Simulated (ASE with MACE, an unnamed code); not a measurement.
# Site preference of As in place of Si in Σ17 (410)[001] symmetric tilt boundary in Si with 25 % Ge, 8 of 16 solute atoms at the boundaries (64 atoms): runs compared

At which site of Σ17 (410)[001] symmetric tilt boundary in Si with 25 % Ge, 8 of 16 solute atoms at the boundaries (64 atoms) does As in place of Si cost least, and what about the site decides it?

Computed with the unnamed code: Kohn-Sham DFT, PBE, PAW (set soft_2), plane waves.

### 1. The cell as built

The cell holds 64 atoms: 48 Si and 16 Ge. Cell: a = 5.541 Å, b = 11.755 Å, c = 22.215 Å, α = 90.0°, β = 90.0°, γ = 103.6°. It derives from Si and Ge. Two grains of Si, mirror images, two boundaries a cell, the joint chosen and relaxed with the MACE-MP-0b2 potential; the cell scaled by Vegard's rule for 16 Ge among 64 atoms, 8 of them put at random on the 32 sites nearest the other grain and the rest on the 32 sites farthest from it; atoms relaxed with that potential at fixed cell. Lattice constants are starting values near those of PBE. Regions: lower grain, 32 atoms (21 Si and 11 Ge); upper grain, 32 atoms (27 Si and 5 Ge).

Limits known from the start: The cell is under 6 Å thick along one periodic direction, so every atom has periodic images of itself close by, which move with it and show among its neighbours and in g(r).

### 2. The reference run

The reference is a single point at the end of the relaxation.

Every defect cell starts from the geometry of this run and is relaxed in the fixed cell.

Its input, with most atom lines left out:

```yaml
crystal:
  lattice:
    - [5.54146, 0.0, 0.0]
    - [-2.77073, 11.42402, 0.0]
    - [0.0, 0.0, 22.21503]
  atoms:
    - { symbol: Si, position: [0.2036, 0.36819, 0.98555] }
    - { symbol: Si, position: [0.67974, 0.14159, 0.02837] }
    - { symbol: Si, position: [0.76469, 0.77777, 0.98698] }
    - { symbol: Si, position: [0.40728, 0.27141, 0.05369] }
    - { symbol: Si, position: [0.40345, 0.96541, 0.05552] }
    - { symbol: Si, position: [0.0107, 0.50606, 0.04553] }
    - { symbol: Si, position: [0.02714, 0.17013, 0.09719] }
    [... atom lines 8 to 64 left out ...]
kpoints:
  mp_grid: { grid: [2, 1, 1] }
hamiltonian:
  xc: pbe
scf:
  occupations: { method: fermi_dirac, width: 0.025 }
output:
  forces: true
  stress: true
  populations: true
  dos:
    method: { smearing: { sigma: 0.08 } }
    de: 0.1
    projected:
      site_lists:
        Ge: [Ge]
        Si: [Si]
        lower_grain: [0, 1, 2, 3, 4, 5, 6, 7, 8, 9, 10, 11, 12, 13, 14, 15, 16, 17, 18, 19, 20, 21, 22, 23, 24, 25, 26, 27, 28, 29, 30, 31]
        upper_grain: [32, 33, 34, 35, 36, 37, 38, 39, 40, 41, 42, 43, 44, 45, 46, 47, 48, 49, 50, 51, 52, 53, 54, 55, 56, 57, 58, 59, 60, 61, 62, 63]
  eigenvalues: true
  write_density: true
  write_potential: true
  volumetric_format: npy
```

* free energy per atom: -1550.5158 eV/atom
* r.m.s. force component: 0.00407 eV/Å
* pressure: -2.14 GPa

Filled and empty levels are parted by 0.862 eV on the run's k-points; the mesh holds the band edges only if they fold onto it, so the gap at this level can be narrower or closed, while semilocal functionals tend to narrow gaps against experiment.

### 3. The runs

Each row is one run, on 1 × NVIDIA H100 80GB HBM3 with 6 threads of AMD EPYC 7R13 (Zen 3), shared host. The free energy is the program's total, comparable only between runs with the same functional, potentials and atoms.

```csv
run,atoms,outcome,"ionic steps, all passes",free energy (eV),time,host memory (GiB),planned on the GPU (GiB)
Single point at the start,64,converged,-,-99231.378,4.1 s,1.2,7.4
Relaxation,64,converged,9,-99233.012,12 s,1.3,7.4
Single point at the relaxed geometry,64,converged,-,-99233.012,5.5 s,1.4,8.3
"As on a site of Si, site Si32",64,converged,3,-103453.047,10 s,1.4,14
"As on a site of Si, site Si15",64,converged,3,-103452.997,12 s,1.4,14
"As on a site of Si, site Si38",64,converged,3,-103452.973,10 s,1.4,14
"As on a site of Si, site Si1",64,converged,5,-103453.094,13 s,1.4,14
"As on a site of Si, site Si52",64,converged,3,-103452.920,8.2 s,1.4,14
"As on a site of Si, site Si5",64,converged,3,-103453.013,9.8 s,1.4,14
"As on a site of Si, site Si17",64,converged,3,-103452.937,13 s,1.4,14
"As on a site of Si, site Si26",64,converged,3,-103453.057,9.2 s,1.4,14
"As on a site of Si, site Si56",64,converged,3,-103453.062,12 s,1.4,14
```

In some runs the program notes that starting moments were not kept. Further notices: filled band counts differ across k points.

The surroundings of site Si1, the cheapest one, after relaxation, nearest first, numbered as they follow in the input and with coordinates relative to it.

```csv
atom,x,y,z,distance (Å),bonds
As1,-0.02,0.00,-0.12,0.12,3
Si4,1.38,-1.08,1.50,2.31,4
Si35,-1.24,-1.94,-1.10,2.55,4
Ge37,1.63,0.96,-1.73,2.57,4
Si6,-1.47,1.69,1.44,2.66,3
Si7,-0.45,-2.23,2.46,3.36,4
Si2,-2.29,-2.58,0.93,3.57,4
Si34,-2.53,2.63,-0.57,3.69,4
Si9,2.49,0.49,2.85,3.81,4
Si40,-2.64,-0.90,-2.72,3.89,4
```

The column of bonds counts only the pairs Si-Si within 2.88 Å, Si-Ge within 2.93 Å, Si-As within 2.62 Å, Ge-Ge within 2.93 Å, Ge-As within 2.93 Å; other neighbours, such as metal atoms beside each other in a compound, aren't counted, and periodic images can show an atom twice.

### 4. The sites compared

All these cells hold the same atoms, so their energies can be compared with no chemical potential.

```csv
site,neighbours,mean distance (Å),atoms within 6 Å,region,distance to the other part (Å; 6 means 6 or more),energy over the best site (eV),before relaxation (eV),gain on relaxing (eV)
Si1,Si3Ge,2.43,38,lower grain,2.4,0.00,0.02,0.22
Si56,Si3Ge,2.40,39,upper grain,4.2,0.03,0.00,0.17
Si26,Si2Ge2,2.42,36,lower grain,3.7,0.04,0.00,0.17
Si32,Si2Ge2,2.44,39,lower grain,2.4,0.05,0.03,0.19
Si5,Si3Ge,2.38,44,lower grain,2.4,0.08,0.06,0.18
Si15,Si2Ge2,2.41,34,lower grain,6.0,0.10,0.09,0.19
Si38,Si4,2.41,38,upper grain,3.9,0.12,0.08,0.16
Si17,Si2Ge2,2.41,40,lower grain,5.7,0.16,0.15,0.19
Si52,Si4,2.40,36,upper grain,4.8,0.17,0.13,0.16
```

Neighbours are those of the relaxed host within 2.88 Å (Si-Si), 2.98 Å (Si-Ge); other pairs aren't counted.

### 5. What came out

The cheapest site is Si1 (4 neighbours, Si3Ge, in the lower grain); the dearest, Si52 (4 neighbours, Si4, in the upper grain), costs 0.17 eV more. Over 9 sites the energy shows no clear trend with the distance to the other part. Sites with the same first shell differ by up to 0.12 eV, from their geometry, farther neighbours or both. Relaxation changes the order: the best site before relaxing was Si56.

Caveats: Defects are neutral and interact with their images. The reference ran with fermi-dirac smearing of 0.025 eV, but 9 of the 9 defect cells with fermi-dirac smearing of 0.025 eV, spin polarised. In the spin-polarised runs the search for a state of lower energy was switched off. Only 9 of the 48 Si sites were tried; unless symmetry makes the others alike to these, a cheaper one may exist. The host structure and its lattice constant were typed by rule, without a check against the phase diagram. The pressure of -2.1 GPa means that a free cell would contract at this level.

The DFT runs together took 2 min of wall time.

[Logs are printed without paths, hosts, clocks, repeated set-up lines and the standing remarks that a program may print on its own settings, such as how far it seeks lower states.]

[Hosts, paths, dates, database ids (printed as entryN), source tags and the programs' standing remarks are cut or masked in the printed files.]
